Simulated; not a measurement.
# Bi3B4Sb (ordered alloy, started on the zincblende lattice) (R3m): band gap by G0W0 on PBE

How far does one-shot GW move the PBE gap of Bi3B4Sb (ordered alloy, started on the zincblende lattice) (R3m)?

Method: PBE, then G0W0 on it, plane waves, PAW.

## (1) The structure

The structure is trigonal, space group R3m (No. 160). Conventional cell: a = 3.859 Å, b = 3.859 Å, c = 37.792 Å, α = 90.00°, β = 90.00°, γ = 120.00°. Nearest to Sb lie 4 B at 2.27 to 2.34 Å. B has 3 Sb at 2.34 Å and 1 Bi at 2.41 Å nearest. Nearest to Bi lie 4 B at 2.37 to 2.41 Å. Nearest to B lie 4 Bi at 2.37 to 2.39 Å. Bi has 4 B at 2.37 to 2.39 Å nearest. Nearest to B lie 4 Bi at 2.37 to 2.38 Å. Farther neighbours are not listed.

The structure was relaxed with PBE. The runs that relaxed it are not among those shown. Spin-orbit coupling is left out unless a step names it. The default PAW set here is soft_2. Its files were made with PBE.

## (2) Bands along the symmetry lines

Levels along a band path, at the cheap level, show where the edges lie and whether the meshes to come will hold them.

This step: DFT, PBE, plane waves, PAW.

input.yaml

```yaml
crystal:
  lattice:
    - [1.9294856397, 1.1139890535, 12.5973138452]
    - [-1.9294856397, 1.1139890535, 12.5973138452]
    - [0.0, -2.227978107, 12.5973138452]
  atoms:
    - { symbol: Sb, position: [-0.0002943249, -0.0002943249, -0.0002943249] }
    - { symbol: B, position: [0.685261844, 0.685261844, 0.685261844] }
    - { symbol: Bi, position: [0.7489735019, 0.7489735019, 0.7489735019] }
    - { symbol: B, position: [0.4369878026, 0.4369878026, 0.4369878026] }
    - { symbol: Bi, position: [0.5001469308, 0.5001469308, 0.5001469308] }
    - { symbol: B, position: [0.188185367, 0.188185367, 0.188185367] }
    - { symbol: Bi, position: [0.2512161413, 0.2512161413, 0.2512161413] }
    - { symbol: B, position: [0.9395227374, 0.9395227374, 0.9395227374] }
kpoints:
  mp_grid: { grid: [8, 8, 8] }
  band_path:
    path:
      - [[0.0, 0.0, 0.0], [0.5, 0.5, 0.5], [0.828125, 0.171875, 0.5]]
      - [[0.5, -0.171875, 0.171875], [0.5, 0.0, 0.0], [0.0, 0.0, 0.0], [0.3359375, -0.3359375, 0.0]]
      - [[0.6640625, 0.0, 0.3359375], [0.5, 0.0, 0.5], [0.0, 0.0, 0.0]]
    npoints: 10
hamiltonian:
  xc: pbe
scf:
  occupations: { method: fermi_dirac, width: 0.02 }
  n_extra_bands: 6
output:
  eigenvalues: true
  write_density: true
  write_potential: true
  elf: true
  volumetric_format: npy
```

The run is started by

```console
$ dft run input.yaml --threads 8 --pin off --max-ram 13824MiB --backend cpu --events-out ev --progress --plain --runs-dir out
```

Numbers of over 12 decimals in the logs are rounded to 6 here.

What it wrote:

```text
basis.fft_grid_basis auto: the FFT boxes are laid along the combinations [[1, -1, 0], [0, 1, 0], [0, -1, 1]] of the cell's own vectors, 3.859, 12.793 and 3.859 Å long. The dense box has 27×90×27 points. Along the cell's own vectors, as sized, it would have 90×90×90, 11.11 times as many. Of the 6 symmetry operations that the crystal satisfies within crystal.symmetry.tolerance (time reversal apart; of a slab, those tha [...]
scf.n_extra_bands = 6 over 36 filled bands (N_el = 72.0): the run solves 42 bands
Engine: dft, aarch64-unknown-linux-gnu
Pseudopotentials: kind: paw
Pseudopotential: Sb, paw, valence charge 15, recommended cutoff 420 eV (normal), Sb.paw
Pseudopotential: B, paw, valence charge 3, recommended cutoff 420 eV (normal), B.paw
Pseudopotential: Bi, paw, valence charge 15, recommended cutoff 420 eV (normal), Bi.paw
Functional definition: PBE
  parameter kappa = 0.804
  parameter beta = 0.066725
  exchange = pbe_x(kappa = kappa, mu = beta*pi^2/3)
  correlation = pbe_c(beta = beta)
Crystal: 8 atoms, lattice volume = 162.462 Å³
Basis set: ecut = 420 eV, 3211 PW (Γ), FFT grids on a1−a2, a2, −a2+a3
Bands: 42, of which v1, the nominal top of the filled ones, is band 36 counted from 1 (35 counted from 0)
Symmetry: 6 space group operations
Space group: R3m (ITA 160), of the structure as read, at distance tolerance 5.5e-5 Å
k-points: 65 of 512 (time reversal used)
Non-local potential: Sb, projectors of the file, l = 0: 2, l = 1: 2, l = 2: 2, l = 3: 2
Non-local potential: B, projectors of the file, l = 0: 2, l = 1: 2, l = 2: 1
Non-local potential: Bi, projectors of the file, l = 0: 2, l = 1: 2, l = 2: 2, l = 3: 2
PAW form: soft (Blöchl's): semilocal exchange-correlation on the pseudo side does not see the compensation charge
PAW one-centre angular grid: Sb, 590 points (default); XC on 64 Gauss nodes
PAW one-centre angular grid: B, 110 points (default); XC on 64 Gauss nodes
PAW one-centre angular grid: Bi, 590 points (default); XC on 64 Gauss nodes
Initial density: superposition of atomic densities (neutral atoms: chi_scale 0, normalization atom), corrected by the library's trained network
Initial wavefunctions: pseudopotential atomic-orbital guess
Functional: x = pbe(κ = 0.804, μ = 0.219515), c = pbe(β = 0.066725)
SCF iter   1: F=—  HF=-44292.224985 eV  |F-HF|=—  |Δ(HF+E_count)|=         —  Δρ=2.07e-3  dr2=1.23e-2  ethr=1.77e-3  ⟨swp⟩=7.4  Hψ=11839  notcnv=0
preconditioner: auto → Resta (q_TF=auto, 2.382 Å⁻¹)  ε∞=5.0  [insulator: Δε(μ)=0.492 eV  Ē_g=8.213 eV  σ=0.020 eV  W_gap=1.00  n_scr=44 (ndim 8)  ℏωp=16.5 eV  f_vac=0.008  D(μ)=0.00/eV (n_scr^D=0)  ε∞_Penn≈5.0]
SCF iter   2: F=—  HF=-44292.222109 eV  |F-HF|=—  |Δ(HF+E_count)|=   2.88e-3  Δρ=9.39e-4  dr2=2.16e-3  ethr=1.71e-5  ⟨swp⟩=2.4  Hψ=5939  notcnv=0  defer=78
SCF iter   3: F=—  HF=-44292.222724 eV  |F-HF|=—  |Δ(HF+E_count)|=   6.14e-4  Δρ=4.49e-4  dr2=5.34e-4  ethr=3.00e-6  ⟨swp⟩=2.0  Hψ=3242  notcnv=0  defer=78
SCF iter   4: F=—  HF=-44292.223071 eV  |F-HF|=—  |Δ(HF+E_count)|=   3.48e-4  Δρ=1.47e-4  dr2=7.11e-5  ethr=7.41e-7  ⟨swp⟩=2.0  Hψ=3414  notcnv=0  defer=78
SCF iter   5: F=—  HF=-44292.223146 eV  |F-HF|=—  |Δ(HF+E_count)|=   7.42e-5  Δρ=5.37e-5  dr2=1.37e-5  ethr=9.88e-8  ⟨swp⟩=2.0  Hψ=3653  notcnv=0  defer=78
SCF iter   6: F=—  HF=-44292.223150 eV  |F-HF|=—  |Δ(HF+E_count)|=   4.28e-6  Δρ=1.93e-5  dr2=9.17e-7  ethr=1.91e-8  ⟨swp⟩=2.0  Hψ=3440  notcnv=0  defer=78
SCF iter   7: F=-44292.223151 eV  HF=-44292.223151 eV  |F-HF|=3.31e-8  |Δ(HF+E_count)|=   1.40e-6  Δρ=5.43e-6  dr2=6.94e-8  ethr=1.39e-10  ⟨swp⟩=7.1  Hψ=8667  notcnv=0
SCF 1 converged in 7 iterations: F = -44292.223151 eV  dr2 = 6.94e-8
  greatest PAW one-centre occupation: 0.995 electrons in one spin orbital (limit 2), on the Sb atom at site 0 (counted from 0), in its partial waves of l = 2
NSCF: frozen V_eff on 73 k-points
SCF converged after 7 iterations
Free energy (F): -44292.223151 eV
Harris-Foulkes:  -44292.223151 eV  (|F-HF|=3.31e-8)
Internal energy: -44292.223151 eV  (E = F + TS)
E sigma→0 (E₀):  -44292.223151 eV
Entropy (-TS):   -0.000000 eV (-0.000 meV/atom)
Fermi energy:    10.628881 eV
--- Per-component energies (eV) ---
  E_band       = -430.701173
  E_kinetic    = 1296.369822
  E_local      = -6310.123464  (includes V_loc(G=0)·N_el)
  E_nonlocal   = 2093.130051
  E_hartree    = 2267.969504
  E_xc         = -711.395508
  E_vxc        = -670.508193  (∫ρ·V_xc dr)
  E_paw        = -36888.209736  (= ΣΔE_a)
  E_vpaw       = -1375.503026  (= ΣTr[D̂ρ^β])
  E_aug_tail   = -0.001322  (compensation charges beyond the density's cutoff)
  E_ewald      = -6039.962499
  E_smearing   = -0.000000  (= −TS)
  E_closure    = -0.000000  (closes the sum)
  Σ components = -44292.223151   (vs F -44292.223151, Δ=0.00e0)
--- Band table (eV; the first three rows and the last of 65) ---
  k-point 0: bands = [... 32 lower, 9.4903, 10.3097, 10.3713, 10.3713, 10.8696, 11.0893, 11.3627, 11.4266, ... 2 higher]
  k-point 1: bands = [... 32 lower, 8.7088, 9.4789, 9.9140, 10.0156, 11.6669, 11.9470, 12.1653, 12.2887, ... 2 higher]
  k-point 2: bands = [... 32 lower, 7.9612, 8.9900, 9.1824, 9.2683, 11.4691, 11.7631, 12.0483, 12.4586, ... 2 higher]
  k-point 64: bands = [... 32 lower, 9.9124, 9.9124, 10.0939, 10.0939, 11.0368, 11.1077, 11.6104, 11.6721, ... 2 higher]
```

The job ended after 11 s (8 threads of Arm Neoverse V1, shared host; peak memory 0.91 GiB).

The column dr2 measures how far the density is from self-consistency, as an energy; F and HF (Harris–Foulkes) agree once it is small.

This step gave:

```
filled bands         : 36
gap                  : 0.4984 eV
valence top at       : Γ
conduction bottom at : Γ
least direct gap     : 0.4984 eV
```

The gap is direct, at Γ.

Electronic bands along the path, in eV, zero at the top of the highest nominally filled band:

```
     point  band 33  band 34  band 35  band 36  band 37  band 38  band 39  band 40
         Γ    -0.88    -0.06     0.00     0.00     0.50     0.72     0.99     1.06
   halfway    -0.68    -0.68    -0.10    -0.10     0.62     0.80     1.10     1.20
         T    -0.46    -0.46    -0.28    -0.28     0.67     0.74     1.24     1.30
   halfway    -2.39    -2.25    -1.79    -1.66     1.76     2.04     2.70     2.83
        H2    -3.13    -3.02    -2.77    -2.67     1.64     1.80     2.49     2.75
jump to H0    -3.13    -3.02    -2.77    -2.67     1.64     1.80     2.49     2.75
   halfway    -3.67    -3.62    -2.18    -2.11     1.80     1.90     2.09     2.35
         L    -2.85    -2.72    -2.05    -1.90     0.88     1.21     1.51     1.57
   halfway    -2.41    -1.38    -1.19    -1.10     1.10     1.39     1.68     2.09
         Γ    -0.88    -0.06     0.00     0.00     0.50     0.72     0.99     1.06
   halfway    -2.80    -2.36    -2.26    -0.82     1.85     1.90     2.25     2.88
        S0    -3.19    -2.95    -2.84    -2.60     1.55     1.98     2.26     2.89
jump to S2    -3.19    -2.95    -2.84    -2.60     1.55     1.98     2.26     2.89
   halfway    -3.17    -3.02    -2.99    -2.05     1.07     1.79     2.42     2.75
         F    -2.79    -2.60    -1.61    -1.60     0.54     0.78     1.07     1.52
   halfway    -2.32    -1.59    -1.59    -1.04     1.31     1.74     1.78     1.93
         Γ    -0.88    -0.06     0.00     0.00     0.50     0.72     0.99     1.06
```

ELF in the ac plane of the conventional cell at fractional y = 0.000, with atoms of Sb and B and Bi within 0.2 Å of it. It is the smooth field of the valence electrons, not physical close to the nuclei.

Ten even steps from '0' (0.02) to '9' (0.67), each cell a mean:
```
33456766676433
00123455443100
00135778764200
33334455443333
46997543468985
55664321235655
44456666665544
00124555543100
00136789875200
33334455444333
46997533468985
55564321235655
44456666665444
00123444443100
00135778764200
33444455544443
46998544468985
44554322245654
44455666665444
00123445443100
00135778764200
33333445443333
46997544468985
44555422345554
```
Columns run along a (3.9 Å), rows up along c (37.8 Å), edges of the conventional cell, whose origin can differ from the input's. Atoms in or near the plane, at fractional coordinates: Sb at (0.00, 0.00), B at (0.00, 0.31), Bi at (0.00, 0.25), B at (0.00, 0.56), Bi at (0.00, 0.50), B at (0.00, 0.81), Bi at (0.00, 0.75), B at (0.00, 0.06).

Electrostatic potential energy in the ac plane of the conventional cell at fractional y = 0.000, with atoms of Sb and B and Bi within 0.2 Å of it. With pseudopotentials it is smooth inside the atoms' cores, unlike the true potential.

Ten even steps from '0' (-33 eV) to '9' (13 eV), each cell a mean:
```
55679999998765
99999888899999
99999988899999
99999888899999
02689988999840
11378999998521
12478999998632
99999988899999
99999988899999
99999888899999
02689998999841
01368999998520
22478999998632
99999988899999
99999988899999
99999988899999
02689998999841
01268999998510
23579999998642
99999988899999
99999988899999
99999988899999
02689988899841
55578999998655
```
Columns run along a (3.9 Å; values clipped at the 3rd and 97th percentile), rows up along c (37.8 Å), edges of the conventional cell, whose origin can differ from the input's. Atoms in or near the plane, at fractional coordinates: Sb at (0.00, 0.00), B at (0.00, 0.31), Bi at (0.00, 0.25), B at (0.00, 0.56), Bi at (0.00, 0.50), B at (0.00, 0.81), Bi at (0.00, 0.75), B at (0.00, 0.06).

(Part 1 of 2 ends here.)

[Paths, hosts, dates, memory and timing lines, banners, echoed tables and standing remarks are left out of the program output.]

[Logs are printed without paths, hosts, clocks, repeated set-up lines and the standing remarks that a program may print on its own settings, such as how far it seeks lower states.]

[Runs of the session that timed out or met a known fault of the program may be left out.]

[Cells called generated may have been cut or substituted from an entry of the Crystallography Open Database or the Materials Project.]

[Hosts, paths, dates, database ids (printed as entryN), source tags and the programs' standing remarks are cut or masked in the printed files.]
